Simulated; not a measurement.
# Scatterers in a linear Co chain, part 6 of 6

Wanted: T(E), conductance and thermopower of the chain with each of a few defects.

DFT PBEsol, plane waves, PAW; relaxation of a chain's period (the session's first sound run).

So far, conductance of the junction (G₀): step 5 (transmission, 15 atoms, defect F placed at the side, top site) 0.664; step 8 (transmission between the leads, 15 atoms, defect S placed at the side, bridge …) 0.527.

## (11) Transmission between the leads, 14 atoms, defect two Co replaced by Ba, 3 periods apart

This step: DFT PBEsol, plane waves, PAW; transmission of a junction in a chain.

The transmission is computed for this geometry in the same way.

File input.yaml:

```yaml
crystal:
  lattice:
    - [7.5, 0.0, 0.0]
    - [0.0, 7.5, 0.0]
    - [0.0, 0.0, 32.9280627711]
  atoms:
    - { symbol: Co, position: [0.5, 0.5, -1.0e-10], spin: 2.02 }
    - { symbol: Co, position: [0.5, 0.5, 0.0644783559], spin: 2.02 }
    - { symbol: Co, position: [0.5, 0.5, 0.1289567114], spin: 2.02 }
    - { symbol: Co, position: [0.5, 0.5, 0.1934350669], spin: 2.02 }
    - { symbol: Co, position: [0.5, 0.5, 0.2604190304], spin: 2.02 }
    - { symbol: Co, position: [0.5, 0.5, 0.3255634159], spin: 1.72 }
    - { symbol: Ba, position: [0.5, 0.5, 0.4124810924] }
    - { symbol: Co, position: [0.5, 0.5, 0.5010732563], spin: 1.76 }
    - { symbol: Co, position: [0.5, 0.5, 0.5661951099], spin: 1.75 }
    - { symbol: Ba, position: [0.5, 0.5, 0.6547191289] }
    - { symbol: Co, position: [0.5, 0.5, 0.7420865779], spin: 2.02 }
    - { symbol: Co, position: [0.5, 0.5, 0.8065649334], spin: 2.02 }
    - { symbol: Co, position: [0.5, 0.5, 0.8710432889], spin: 2.02 }
    - { symbol: Co, position: [0.5, 0.5, 0.9355216444], spin: 2.02 }
magnetization:
  spin_polarized: true
kpoints:
  mp_grid: { grid: [1, 1, 4] }
scf:
  occupations: { method: fermi_dirac, width: 0.05 }
hamiltonian:
  xc: pbesol
output:
  transmission:
    e_range: [-2, 2]
    de: 0.035
    kmesh: [1, 1]
    reduced_basis: true
    leads: [[13, 0]]
  dos: { projected: true, e_range: [-4, 3] }
  write_potential: true
  write_density: true
  volumetric_format: npy
```

On the command line:

```sh
dft run input.yaml --threads 4 --pin off --max-ram 8192MiB --backend cpu --events-out ev --progress --plain --runs-dir out
```

Numbers of over 12 decimals in the logs are rounded to 6 here.

Log:

```text
Engine: dft, aarch64-unknown-linux-gnu
Pseudopotentials: kind: paw
Pseudopotential: Co, paw, valence charge 17, recommended cutoff 420 eV (normal), Co.paw
Pseudopotential: Ba, paw, valence charge 10, recommended cutoff 420 eV (normal), Ba.paw
Functional definition: PBEsol
  exchange = pbesol_x
  correlation = pbesol_c
Crystal: 14 atoms, lattice volume = 1852.204 Å³
Basis set: ecut = 420 eV, 36287 PW (Γ)
Bands: 149, of which v1, the nominal top of the filled ones, is band 112 counted from 1 (111 counted from 0)
Symmetry: 8 space group operations
Space group: P4mm (ITA 99), of the structure as read, at distance tolerance 1.2e-4 Å
Magnetic group: BNS 99.163 (UNI 823), of the structure as read, at distance tolerance 1.2e-4 Å
k-points: 3 of 4 (time reversal used)
Non-local potential: Co, projectors of the file, l = 0: 3, l = 1: 2, l = 2: 3, l = 3: 1
Non-local potential: Ba, projectors of the file, l = 0: 3, l = 1: 2, l = 2: 2, l = 3: 2
PAW form: soft (Blöchl's): semilocal exchange-correlation on the pseudo side does not see the compensation charge
PAW frozen core: Co, regenerated for the run's functional, and the local potential with it (the file was generated under x = pbe(κ = 0.804, μ = 0.219515), c = pbe(β = 0.066725))
PAW frozen core: Ba, regenerated for the run's functional, and the local potential with it (the file was generated under x = pbe(κ = 0.804, μ = 0.219515), c = pbe(β = 0.066725))
PAW one-centre angular grid: Co, 590 points (default); XC on 64 Gauss nodes
PAW one-centre angular grid: Ba, 194 points (default); XC on 64 Gauss nodes
Initial density: superposition of atomic densities (neutral atoms: chi_scale 0, normalization atom)
Starting moments: Σ|m| = 23.41 μB on 12 of 14 sites
Initial wavefunctions: pseudopotential atomic-orbital guess
Functional: x = pbesol(κ = 0.804, μ = 0.123457), c = pbesol(β = 0.046)
SCF iter   1: F=—  HF=-72782.075176 eV  |F-HF|=—  |Δ(HF+E_count)|=         —  Δρ=3.10e-2 (↑3.10e-2 ↓1.10e-2)  dr2=4.97e1  dr2_m=3.46e0  M=26.070 μB ∫|m|=26.277 μB  β_m=0.30  ethr=3.10e-3  ⟨swp⟩=8.2  Hψ=4287  notcnv=0  defer=45
Mixer restart at iter 1: flushing history
preconditioner: auto → LDOS  [metal: Δε(μ)=0.025 eV  Ē_g=4.703 eV  σ=0.050 eV  W_gap=0.12  n_scr=232 (ndim 8)  ℏωp=9.6 eV  f_vac=0.639  D(μ)=44.23/eV (n_scr^D=288)]
spin=Collinear: LDOS preconditioning applied to the charge; magnetization (m = ρ↑ − ρ↓) channel mixes plain (no charge-response kernel on spin).
SCF iter   2: F=—  HF=-72787.238655 eV  |F-HF|=—  |Δ(HF+E_count)|=    5.16e0  Δρ=1.74e-2 (↑1.74e-2 ↓7.28e-3)  dr2=1.74e1  dr2_m=1.71e0  M=26.033 μB ∫|m|=26.486 μB  β_m=0.53  ethr=3.10e-3  ⟨swp⟩=3.2  Hψ=1550  notcnv=0  defer=90
SCF iter   3: F=—  HF=-72795.042625 eV  |F-HF|=—  |Δ(HF+E_count)|=    7.80e0  Δρ=3.58e-3 (↑3.03e-3 ↓3.58e-3)  dr2=4.68e-1  dr2_m=1.27e-1  M=25.016 μB ∫|m|=26.417 μB  β_m=0.56  ethr=3.10e-3  ⟨swp⟩=4.2  Hψ=1670  notcnv=0  defer=89
SCF iter   4: F=—  HF=-72795.974026 eV  |F-HF|=—  |Δ(HF+E_count)|=   9.31e-1  Δρ=2.33e-3 (↑2.33e-3 ↓1.95e-3)  dr2=1.42e-1  dr2_m=2.68e-2  M=24.705 μB ∫|m|=26.336 μB  β_m=0.58  ethr=2.09e-4  ⟨swp⟩=6.2  Hψ=1875  notcnv=0  defer=62
SCF iter   5: F=—  HF=-72796.144281 eV  |F-HF|=—  |Δ(HF+E_count)|=   1.70e-1  Δρ=1.24e-3 (↑9.64e-4 ↓1.24e-3)  dr2=2.38e-2  dr2_m=1.30e-2  M=24.464 μB ∫|m|=26.089 μB  β_m=0.79  ethr=6.33e-5  ⟨swp⟩=2.0  Hψ=1375  notcnv=0  defer=62
SCF iter   6: F=—  HF=-72796.205454 eV  |F-HF|=—  |Δ(HF+E_count)|=   6.12e-2  Δρ=1.64e-3 (↑7.95e-4 ↓1.64e-3)  dr2=1.40e-2  dr2_m=1.53e-2  M=24.374 μB ∫|m|=26.028 μB  β_m=0.90  ethr=1.06e-5  ⟨swp⟩=2.0  Hψ=1380  notcnv=0  defer=62
SCF iter   7: F=—  HF=-72796.241826 eV  |F-HF|=—  |Δ(HF+E_count)|=   3.64e-2  Δρ=2.32e-3 (↑4.42e-4 ↓2.32e-3)  dr2=1.76e-2  dr2_m=2.45e-2  M=24.334 μB ∫|m|=25.989 μB  β_m=0.89  ethr=6.24e-6  ⟨swp⟩=2.2  Hψ=1550  notcnv=0  defer=62
SCF iter   8: F=-72796.309049 eV  HF=-72796.204747 eV  |F-HF|=1.04e-1  |Δ(HF+E_count)|=   3.71e-2  Δρ=2.84e-3 (↑8.55e-4 ↓2.84e-3)  dr2=4.45e-2  dr2_m=3.32e-2  M=24.088 μB ∫|m|=25.804 μB  β_m=0.91  ethr=6.24e-6  ⟨swp⟩=5.0  Hψ=2388  notcnv=0  defer=75
SCF iter   9: F=-72796.372503 eV  HF=-72796.363385 eV  |F-HF|=9.12e-3  |Δ(HF+E_count)|=   1.59e-1  Δρ=2.82e-3 (↑8.34e-4 ↓2.82e-3)  dr2=4.90e-2  dr2_m=3.24e-2  M=24.352 μB ∫|m|=26.016 μB  β_m=0.95  ethr=6.24e-6  ⟨swp⟩=3.5  Hψ=1884  notcnv=0  defer=69
[...]
SCF 1 converged in 28 iterations: F = -72796.631175 eV  dr2 = 2.14e-8
[...]
transmission: 82 of 492 steps passed
transmission: 123 of 492 steps passed
[...]
transmission: 492 of 492 steps passed
Symmetry: 4 space group operations
[...]
Starting moments: Σ|m| = 23.41 μB on 12 of 14 sites; this step starts from the density that it was given
[...]
spin=Collinear: LDOS preconditioning applied to the charge; magnetization (m = ρ↑ − ρ↓) channel mixes plain (no charge-response kernel on spin).
[...]
SCF 2 converged in 23 iterations: F = -72796.705504 eV  dr2 = 2.10e-8
[...]
```

Run time: 39 min. Hardware: 4 threads of Arm Neoverse V1, shared host; peak memory 5.5 GiB.

The run was cut off at the time limit after its SCF cycle had converged; no result of it is taken.

## (12) Outcome

```yaml
conductance_of_the_perfect_wire: 3.50 G₀
conductance_f_placed_at_the_side_top_site: 0.664 G₀
thermopower_f_placed_at_the_side_top_site: -22.0 μV/K
spin_polarisation_of_t_at_the_fermi_level_f_placed_at_the_side_top_site: -41.1 %
conductance_s_placed_at_the_side_bridge_site: 0.527 G₀
thermopower_s_placed_at_the_side_bridge_site: -22.4 μV/K
```

**Reading.** The lowest conductance comes with S placed at the side, bridge site (0.527 G₀) and the highest with F placed at the side, top site (0.664 G₀); the error terms are large enough to blur that order. With F placed at the side, top site, 19 % of the conductance of that run's own lead (3.48 G₀) is left, so it blocks most of the current. With S placed at the side, bridge site, 15 % of the conductance of that run's own lead (3.47 G₀) is left, so it blocks most of the current. The transmission with two Co replaced by Ba, 3 periods apart was not obtained (timeout). Transport is coherent and elastic here: the atoms are frozen, so scattering by vibrations plays no part. With S placed at the side, bridge site several atoms of the wire itself moved far in the relaxation, so the changed stretch between the held leads may scatter as well as the defect. Adsorbates are named by the site where they were placed; the distances after each relaxation show where they ended. The free region is short: held atoms still bear up to 0.9 eV/Å after a relaxation, and in that cell it isn't centred on the defect. Spin-orbit coupling is left out, which matters for the bands of heavy atoms. No search over magnetic orders was made; another may lie lower. In 1 run the program finds the step of the lead's Hamiltonian too large, so longer leads may change the transmission. One term of the program's error estimate for a conductance, of a junction or of the perfect wire, reaches 15 % in this session. The adsorbed S moved by 1.8 Å in the relaxation, so the site named is where it was put. For the perfect chain only parallel moments were started; its antiparallel and spiral orders were not tested. The program marked the mesh across the current as unconverged: one point across may be too few, as where atoms come near their images or a face has no vacuum. The lead's cell of one atom keeps the chain straight and evenly spaced; a zigzag or dimerised form may lie lower.

[Logs are printed without paths, hosts, clocks, repeated set-up lines and the standing remarks that a program may print on its own settings, such as how far it seeks lower states.]

[Hosts, paths, dates, database ids (printed as entryN), source tags and the programs' standing remarks are cut or masked in the printed files.]
